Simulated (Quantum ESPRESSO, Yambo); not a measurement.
# BaS (honeycomb monolayer): G0W0 with and without spin-orbit coupling, part 2 of 2

Is the spin-orbit change of the gap of BaS (honeycomb monolayer) the same in DFT and in GW?

Quantum ESPRESSO 7.5 and Yambo 5.3.0; PBE and many-body steps on it, plane waves. Known limits of the many-body steps: not at the basis limit; no spin-orbit coupling in some runs.

So far. Step 4 (Scalar-relativistic): The gap on the mesh goes from 2.38 eV to 4.61 eV, a correction of +2.23 eV. Step 5 (Empty states on the mesh, 6×6×1 mesh, 360 bands): On this mesh the gap is 2.317 eV.

### 6. Conversion and set-up

This step: Yambo 5.3.0; conversion and set-up on PBE with spin-orbit coupling, plane waves, norm-conserving pseudopotentials.

The run is started by

```
> (cd o/x.save; p2y > p2y.log; mv SAVE ../..); yambo > setup.log
```

What it wrote:

```text
 Yambo, version 5.3.0

 [02] CORE Variables Setup
 =========================

  [02.01] Unit cells
  ==================

  Cell kind             :  HCP
  Atoms in the cell     :  Ba  S
  number of Ba atoms    :  1
  number of S  atoms    :  1

  List of atomic masses
  Mass of Ba    :  137.3300
  Mass of S     :  32.06000

  List of atomic coordinates    : [cc]
  Ba1       : -0.42146E-09   5.5940       13.230      order 1
  S1       :   4.84454   2.79700  13.22588  order 2

  Alat factors          :   9.68908   8.39099  26.45617 [a.u.]
[...]
BZ  Q-points                                      :   36

 K/Q-points units:
 rlu = crystal or reduced units; cc = cartesian coordinates; iku = interal k-units

 Q [1]          [rlu]:  0.000000  0.000000  0.000000
 Q [2]          [rlu]:  0.27304E-18  0.16667       0.0000
 Q [3]          [rlu]:  0.54608E-18  0.33333       0.0000
 Q [4]          [rlu]: -0.81912E-18 -0.50000       0.0000
 Q [5]          [rlu]:  0.166667  0.166667  0.000000
 Q [6]          [rlu]:  0.166667  0.333333  0.000000
 Q [7]          [rlu]:  0.333333  0.333333  0.000000

  [03.01] X indexes
  =================

   [03.01.01] Sigma indexes
   ========================

 [06] Game Over & Game summary
```

### 7. With spin-orbit coupling

This step: G0W0 on PBE with spin-orbit coupling, plane waves, norm-conserving pseudopotentials.

The input, gw3.in:

```
HF_and_locXC
gw0
dyson
ppa
em1d
rim_cut
rim_w
RandQpts= 3000000
RandGvec= 100 RL
CUTGeo= "slab z"
RandGvecW= 9 RL
EXXRLvcs= 40 Ry
VXCRLvcs= 160 Ry
Chimod= "HARTREE"
% BndsRnXp
 1 | 360 |
%
NGsBlkXp= 8 Ry
% LongDrXp
 1 | 1 | 0 |
%
% GbndRnge
 1 | 360 |
%
DysSolver= "n"
ExtendOut
PPAPntXp= 27.21138 eV
% QPkrange
 7 | 7 | 13 | 20 |
 1 | 1 | 13 | 20 |
%
```

The run is started by

```
> OMP_NUM_THREADS=1 mpirun -n 4 yambo -F gw3.in -J gw3 -C gw3 > gw3.log
```

What it wrote:

```text
 Yambo, version 5.3.0

 [02] CORE Variables Setup
 =========================

  [... cell, symmetries and grids as in the set-up ...]

  [02.05] Energies & Occupations
  ==============================

  [X] === General ===
  [X] Electronic Temperature                        :  0.000000  0.000000 [eV K]
  [X] Bosonic    Temperature                        :  0.000000  0.000000 [eV K]
  [X] Finite Temperature mode                       : no
  [X] El. density                                   :  0.50199E+23 [cm-3]
  [X] Fermi Level                                   : -1.937628 [eV]

  [X] === Gaps and Widths ===
  [X] Conduction Band Min                           :  2.316960 [eV]
  [X] Valence Band Max                              :  0.000000 [eV]
  [X] Filled Bands                                  :  16
  [X] Empty Bands                                   :    17   360
  [X] Direct Gap                                    :  2.653233 [eV]
  [X] Direct Gap localized at k                     :  1
  [X] Indirect Gap                                  :  2.316960 [eV]
  [X] Indirect Gap between kpts                     :   7   1
  [X] Last valence band width                       :  0.455694 [eV]
  [X] 1st conduction band width                     :  1.177896 [eV]

 [03] Transferred momenta grid and indexing
 ==========================================

 IBZ Q-points                                      :   7
 BZ  Q-points                                      :   36

 K/Q-points units:
 rlu = crystal or reduced units; cc = cartesian coordinates; iku = interal k-units

 Q [1]          [rlu]:  0.000000  0.000000  0.000000
 Q [2]          [rlu]:  0.27304E-18  0.16667       0.0000
 Q [3]          [rlu]:  0.54608E-18  0.33333       0.0000
[...]
< -Wc [Q = 1] > 0.873669E-2 0.521187E-5 * < -Wc [Q = 2] > 0.002815 0.002745
   < -Wc [Q = 3] > 0.679102E-3 0.671375E-3 * < -Wc [Q = 4] > 0.247775E-3 0.245493E-3
   < -Wc [Q = 5] > 0.942792E-3 0.931653E-3 * < -Wc [Q = 6] > 0.345126E-3 0.342203E-3
   < -Wc [Q = 7] > 0.170553E-3 0.169592E-3

  Comparison between head Wc = W - v averages: < Wc > [au] RIM-W/RIM

   < -Wc [G = 1,G`=0] > 0.873669E-2 0.521187E-5 * < -Wc [G = 2,G`=0] >-0.710690E-3  0.00000
   < -Wc [G = 3,G`=0] >-0.710691E-3  0.00000 * < -Wc [G = 4,G`=0] > 0.363818E-4  0.00000
   < -Wc [G = 5,G`=0] > 0.363818E-4  0.00000 * < -Wc [G = 6,G`=0] >-0.233053E-4  0.00000
   < -Wc [G = 7,G`=0] >-0.233053E-4  0.00000 * < -Wc [G = 8,G`=0] >-0.209128E-5  0.00000
   < -Wc [G = 9,G`=0] >-0.697035E-6  0.00000 * < -Wc [G = 10,G`=0] >-0.204582E-5  0.00000
   < -Wc [G = 11,G`=0] >-0.219015E-5  0.00000 * < -Wc [G = 12,G`=0] >-0.611365E-6  0.00000
   < -Wc [G = 13,G`=0] >-0.213803E-5  0.00000

 [10] G0W0 (W PPA)
 =================

 [  GW  ] Bands range     :     1   360
 [GW/PPA] G damping       :  0.100000 [eV]

 QP @ state[ 1 ] K range:  1  1
 QP @ state[ 1 ] b range:  13  20
 QP @ state[ 2 ] K range:   7   7
 QP @ state[ 2 ] b range:  13  20

  Sc/G bands                                       :     1   360
  Sc/G damping                                     :  0.100000 ev
  Sc bands terminator                              : no
  Sx RL components                                 :   9173

  QP @ state[ 1 ] K range                          :  1  1
  QP @ state[ 1 ] b range                          :  13  20
  QP @ state[ 2 ] K range                          :   7   7
  QP @ state[ 2 ] b range                          :  13  20
  GF energies kind                                 : Perdew, Burke & Ernzerhof(X)+Perdew, Burke & Ernzerhof(C)
  GF WF`s kind                                     : Perdew, Burke & Ernzerhof(X)+Perdew, Burke & Ernzerhof(C)
  Xs energies kind                                 : Perdew, Burke & Ernzerhof(X)+Perdew, Burke & Ernzerhof(C)
  Xs WF`s kind                                     : Perdew, Burke & Ernzerhof(X)+Perdew, Burke & Ernzerhof(C)

 [14] Game Over & Game summary
```

This step gave:

```yaml
g0w0_gap_on_the_points_computed: 4.538 eV
starting_gap_on_the_mesh: 2.317 eV
k_of_the_valence_top: 0.3333, 0.3333, 0
k_of_the_conduction_bottom: 0, 0, 0
least_direct_g0w0_gap_on_the_computed_points: 5.048 eV
z_at_the_valence_top: 0.8016
z_at_the_conduction_bottom: 0.8917
```

Against G0W0 in Yambo (6×6×1 mesh, 180 bands, screening to 108.8 eV, Godby-Needs plasmon pole), the gap moves by −0.077 eV.

### 8. The runs together

| run | mesh | bands | screening cutoff (eV) | DFT gap (eV) | gap on the mesh (eV) | direct (eV) |
| --- | --- | --- | --- | --- | --- | --- |
| scalar-relativistic | 6×6×1 | 180 | 108.8 | 2.381 | 4.614 | 5.047 |
| with spin-orbit coupling | 6×6×1 | 360 | 108.8 | 2.317 | 4.538 | 5.048 |

### 9. What came out

| Item | Value |
| --- | --- |
| scalar-relativistic | 4.614 eV |
| with spin-orbit coupling | 4.538 eV |
| known limits | not at the basis limit; no spin-orbit coupling in some runs |

With spin-orbit coupling: −0.077 eV against scalar-relativistic, −0.064 eV of it in the start. Bands and cutoff are finite, so the gap is not at the basis limit. The miss can reach some tenths of an eV and take either sign; the mesh is an error of its own. In the G0W0 runs levels were corrected at 2 k points alone, so a gap called «on the mesh» is the least over those, and an edge elsewhere would be missed.

[Paths, hosts, dates, memory and timing lines, banners, echoed tables and standing remarks are left out of the program output.]

[Logs are printed without paths, hosts, clocks, repeated set-up lines and the standing remarks that a program may print on its own settings, such as how far it seeks lower states.]

[Runs of the session that timed out or met a known fault of the program may be left out.]

[Hosts, paths, dates, database ids (printed as entryN), source tags and the programs' standing remarks are cut or masked in the printed files.]
